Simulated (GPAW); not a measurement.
# The basis that the transmission of a carbon nanotube (3, 3); one C replaced by P needs, part 2 of 2

Wanted: the zero-bias transmission of a carbon nanotube (3, 3); one C replaced by P on a ladder of levels, with run times.

GPAW 26.7.0; GPAW LCAO, PAW setups; Landauer transmission from Green's functions with principal layers (ASE), zero bias.

So far, transmission at the Fermi level (one spin): step 2 (single-zeta polarised basis, PBE, GPAW) 1.88; step 3 (basis sz(dzp), PBE, GPAW) 1.94; step 4 (LDA) 1.89.

### Step 7. Smearing 0.025: width = 0.025

Smearing helps the SCF of a metal converge, but it blurs occupations at band edges near the Fermi level.

This step: GPAW LCAO, PAW setups; Landauer transmission from Green's functions with principal layers (ASE), zero bias (GPAW 26.7.0).

run.py reads:

```python
import json
import numpy as np
from ase import Atoms
from ase.transport.calculators import TransportCalculator
from gpaw import GPAW, FermiDirac
from gpaw.lcao.tools import get_lcao_hamiltonian
from scipy.linalg import eigh

# The junction with lead layers at both ends, along the third cell vector
device = Atoms(
    ['C', 'C', 'C', 'C', 'C', 'C', 'C', 'C', 'C', 'C', 'C', 'C', 'C', 'C', 'C', 'C', 'C', 'C', 'C', 'C', 'C', 'C', 'C', 'C', 'C', 'C', 'C', 'C', 'C', 'C', 'C', 'C', 'C', 'C', 'C', 'C', 'C', 'C', 'C', 'C', 'C', 'C', 'C', 'C', 'C', 'C', 'C', 'C', 'C', 'C', 'C', 'C', 'C', 'C', 'C', 'C', 'C', 'C', 'C', 'C', 'C', 'C', 'C', 'C', 'C', 'C', 'C', 'C', 'C', 'P', 'C', 'C', 'C', 'C', 'C', 'C', 'C', 'C', 'C', 'C', 'C', 'C', 'C', 'C', 'C', 'C', 'C', 'C', 'C', 'C', 'C', 'C', 'C', 'C', 'C', 'C', 'C', 'C', 'C', 'C', 'C', 'C', 'C', 'C', 'C', 'C', 'C', 'C', 'C', 'C', 'C', 'C', 'C', 'C', 'C', 'C', 'C', 'C', 'C', 'C', 'C', 'C', 'C', 'C', 'C', 'C', 'C', 'C', 'C', 'C', 'C', 'C', 'C', 'C', 'C', 'C', 'C', 'C', 'C', 'C', 'C', 'C', 'C', 'C'],
    positions=[
        [4.12267, 6.72967, 0.61488],
        [5.01700, 7.79550, 0.61488],
        [5.01700, 4.27250, 0.61488],
        [6.38720, 4.03090, 0.61488],
        [7.59213, 7.34143, 0.61488],
        [8.06800, 6.03400, 0.61488],
        [4.00000, 6.03400, 1.84463],
        [4.47587, 4.72657, 1.84463],
        [5.68080, 8.03710, 1.84463],
        [7.05100, 7.79550, 1.84463],
        [7.05100, 4.27250, 1.84463],
        [7.94534, 5.33833, 1.84463],
        [4.12267, 6.72967, 3.07439],
        [5.01700, 7.79550, 3.07439],
        [5.01700, 4.27250, 3.07439],
        [6.38720, 4.03090, 3.07439],
        [7.59213, 7.34143, 3.07439],
        [8.06800, 6.03400, 3.07439],
        [4.00000, 6.03400, 4.30415],
        [4.47587, 4.72657, 4.30415],
        [5.68080, 8.03710, 4.30415],
        [7.05100, 7.79550, 4.30415],
        [7.05100, 4.27250, 4.30415],
        [7.94534, 5.33833, 4.30415],
        [4.12267, 6.72967, 5.53390],
        [5.01700, 7.79550, 5.53390],
        [5.01700, 4.27250, 5.53390],
        [6.38720, 4.03090, 5.53390],
        [7.59213, 7.34143, 5.53390],
        [8.06800, 6.03400, 5.53390],
[... 108 atom lines left out ...]
        [4.00000, 6.03400, 28.89927],
        [4.47587, 4.72657, 28.89927],
        [5.68080, 8.03710, 28.89927],
        [7.05100, 7.79550, 28.89927],
        [7.05100, 4.27250, 28.89927],
        [7.94534, 5.33833, 28.89927]],
    cell=[[12.068, 0.0, 0.0], [0.0, 12.068, 0.0], [0.0, 0.0, 29.51415]],
    pbc=True)

# One principal layer of the lead: the first 36 atoms of the device
lead = Atoms(
    ['C', 'C', 'C', 'C', 'C', 'C', 'C', 'C', 'C', 'C', 'C', 'C', 'C', 'C', 'C', 'C', 'C', 'C', 'C', 'C', 'C', 'C', 'C', 'C', 'C', 'C', 'C', 'C', 'C', 'C', 'C', 'C', 'C', 'C', 'C', 'C'],
    positions=[
        [4.12267, 6.72967, 0.61488],
        [5.01700, 7.79550, 0.61488],
        [5.01700, 4.27250, 0.61488],
        [6.38720, 4.03090, 0.61488],
        [7.59213, 7.34143, 0.61488],
        [8.06800, 6.03400, 0.61488],
        [4.00000, 6.03400, 1.84463],
        [4.47587, 4.72657, 1.84463],
        [5.68080, 8.03710, 1.84463],
        [7.05100, 7.79550, 1.84463],
        [7.05100, 4.27250, 1.84463],
        [7.94534, 5.33833, 1.84463],
        [4.12267, 6.72967, 3.07439],
        [5.01700, 7.79550, 3.07439],
        [5.01700, 4.27250, 3.07439],
        [6.38720, 4.03090, 3.07439],
        [7.59213, 7.34143, 3.07439],
        [8.06800, 6.03400, 3.07439],
        [4.00000, 6.03400, 4.30415],
        [4.47587, 4.72657, 4.30415],
        [5.68080, 8.03710, 4.30415],
        [7.05100, 7.79550, 4.30415],
        [7.05100, 4.27250, 4.30415],
        [7.94534, 5.33833, 4.30415],
        [4.12267, 6.72967, 5.53390],
        [5.01700, 7.79550, 5.53390],
        [5.01700, 4.27250, 5.53390],
        [6.38720, 4.03090, 5.53390],
        [7.59213, 7.34143, 5.53390],
        [8.06800, 6.03400, 5.53390],
        [4.00000, 6.03400, 6.76366],
        [4.47587, 4.72657, 6.76366],
        [5.68080, 8.03710, 6.76366],
        [7.05100, 7.79550, 6.76366],
        [7.05100, 4.27250, 6.76366],
        [7.94534, 5.33833, 6.76366]],
    cell=[[12.068, 0.0, 0.0], [0.0, 12.068, 0.0], [0.0, 0.0, 7.37854]],
    pbc=True)

settings = dict(mode='lcao', basis='szp(dzp)', xc='PBE', h=0.2,
                occupations=FermiDirac(0.025), maxiter=250,
                mixer=dict(beta=0.1, nmaxold=8, weight=100.0),
                convergence=dict(density=0.0001))
energies = np.arange(-2, 2 + 1e-9, 0.05)
eta = 0.0001
n1, n2 = 1, 1
# k and -k transmit alike, so half of the mesh across the current serves
mesh = [(i, j) for i in range(n1) for j in range(n2) if (i, j) <= (-i % n1, -j % n2)]
weights = np.array([1 if (i, j) == (-i % n1, -j % n2) else 2 for i, j in mesh]) / (n1 * n2)

# [... helper functions left out ...]
fermi_lead = ground_state(lead, (1, 1, 15), 'lead.txt')
fermi_device = ground_state(device, (1, 1, 3), 'device.txt')
# [... loop over the mesh left out, but for ...]
        # Shift the lead onto the potential of the device's first layer
        shift = ((H[:, 0, 0] - H0[:, 0, 0]) / S0[0, 0]).real.mean()
# [...]
kT = 8.617333e-5 * 300
bias = [0.1, 0.2, 0.5, 1.0, 1.5, 2.0]
# [... integrals and printing left out ...]
```

The run is started by

```sh
> OMP_NUM_THREADS=1 OPENBLAS_NUM_THREADS=1 python run.py
```

Log:

```text
basis functions: device 1296, principal layer 324
Fermi level: lead -2.5822 eV, device -2.4467 eV; lead shifted by -0.0266 eV
largest coupling past the next layer 3.14e-15 eV, largest misfit of the first layer 0.029 eV
  E-E_F (eV)   T (one spin)  [channel counts left out]
    -2.000    9.9686e-01
    -1.950    9.9677e-01
    -1.900    9.9672e-01
    -1.850    9.9671e-01
    -1.800    9.9674e-01
    -1.750    9.9683e-01
    -1.700    9.9699e-01
    -1.650    9.9726e-01
    -1.600    9.9772e-01
    -1.550    9.9845e-01
    -1.500    9.9777e-01
    -1.450    9.0334e-01
    -1.400    9.8651e-01
    -1.350    9.9132e-01
    -1.300    9.9302e-01
    -1.250    1.2838e+00
[...]
1.650    4.6465e+00
     1.700    4.6590e+00
     1.750    4.6699e+00
     1.800    4.6803e+00
     1.850    4.6902e+00
     1.900    4.6997e+00
     1.950    4.7088e+00
     2.000    4.7175e+00
conductance at 300 K: 1.8533 G0 a cell; thermopower 1.373 uV/K
current from the zero-bias T(E) at 0.1 V: 14.35 uA
current from the zero-bias T(E) at 0.2 V: 28.651 uA
current from the zero-bias T(E) at 0.5 V: 70.779 uA
current from the zero-bias T(E) at 1.0 V: 130.72 uA
current from the zero-bias T(E) at 1.5 V: 195.1 uA
current from the zero-bias T(E) at 2.0 V: 299.62 uA
```

It took 18 min on 1 thread of Arm Neoverse V2, shared host; peak memory 2.4 GiB.

Numbers from this step:

* conductance: 1.853 G₀
* largest coupling past the next principal layer: 3.14e-15 eV
* largest misfit of the first principal layer: 0.02929 eV
* shift that aligns the lead: -0.02665 eV
* transmission at the Fermi level (one spin): 1.860

One spin. The transmission, zone mean by energy, zero at the Fermi level:

```
energy (eV)  transmission, zone mean
      -2.00                    0.997
      -1.85                    0.997
      -1.70                    0.997
      -1.60                    0.998
      -1.45                    0.903
      -1.30                    0.993
      -1.15                     1.81
      -1.05                     1.86
      -0.90                     1.90
      -0.75                     1.91
      -0.60                     1.92
      -0.55                     1.92
      -0.50                     1.92
      -0.35                     1.91
      -0.20                     1.90
      -0.05                     1.86
       0.00                     1.86
       0.05                     1.84
       0.20                     1.72
       0.35                     1.32
       0.50                     1.14
       0.60                     1.00
       0.75                     1.78
       0.90                     3.94
       1.05                     4.47
       1.15                     4.44
       1.30                     4.53
       1.45                     4.59
       1.60                     4.63
       1.70                     4.66
       1.85                     4.69
       2.00                     4.72
```

Not self-consistent under bias; the bias window is split evenly. Table of current through one cell, from the zero-bias transmission by bias:

| bias (V) | current through one cell, from the zero-bias transmission (μA) |
| --- | --- |
| 0.100 | 14.3 |
| 0.200 | 28.7 |
| 0.500 | 70.8 |
| 1.000 | 131 |
| 1.500 | 195 |
| 2.000 | 300 |

The transmission of the three most open eigenchannels by energy, zero at the Fermi level:

```
energy (eV)  channel 1  channel 2  channel 3
     -2.000      0.997    3.8e-12    2.9e-12
     -1.800      0.997          0          0
     -1.600      0.998          0          0
     -1.400      0.987    1.3e-11          0
     -1.200      0.991      0.739          0
     -1.000      0.987      0.890          0
     -0.800      0.982      0.928          0
     -0.600      0.977      0.942          0
     -0.400      0.972      0.945          0
     -0.200      0.964      0.937          0
      0.000      0.947      0.913          0
      0.200      0.886      0.836    1.1e-12
      0.400      0.626      0.189    7.7e-10
      0.600      0.993    0.00997     8.5e-8
      0.800      0.998      0.704      0.530
      1.000      0.998      0.960      0.933
      1.200      0.998      0.985      0.968
      1.400      0.998      0.991      0.978
      1.600      0.999      0.994      0.983
      1.800      0.999      0.994      0.987
      2.000      0.998      0.993      0.989
```

The conductance, 1.85 G₀, lies 0.9 % below that of the szp run.

### Step 8. Summary of results

| Quantity | Value |
| --- | --- |
| conductance | 1.87 G₀ |
| transmission at the Fermi level, mean of the spins | 1.88 |
| thermopower | about 0 (under 1.5 μV/K) |

In the szp basis the junction conducts 1.87 G₀ at 300 K, with T = 1.88 a spin at the Fermi level; the sz basis reaches that conductance within 10 %. At the Fermi level two eigenchannels carry the current (0.95 and 0.93). Measured against the first run (szp), the nearest curve is that of szp-LDA (r.m.s. 0.12) and the farthest that of sz (1.1). Over the compared runs wall time goes from 193 s (sz) to 1092 s (szp), on a shared host. The geometry was built from estimated bond lengths and not relaxed, so the numbers describe this model structure. The run had no spin polarisation, so a magnetic state, which chains and small molecules with open shells often have, wasn't tested. The currents use the zero-bias T(E) throughout, which holds only while the bias is small against the distance to the nearest feature. The energy step is wider than the thermal energy, so the conductance and thermopower rest on interpolation of T(E).

[Logs are printed without paths, hosts, clocks, repeated set-up lines and the standing remarks that a program may print on its own settings, such as how far it seeks lower states.]

[Hosts, paths, dates, database ids (printed as entryN), source tags and the programs' standing remarks are cut or masked in the printed files.]
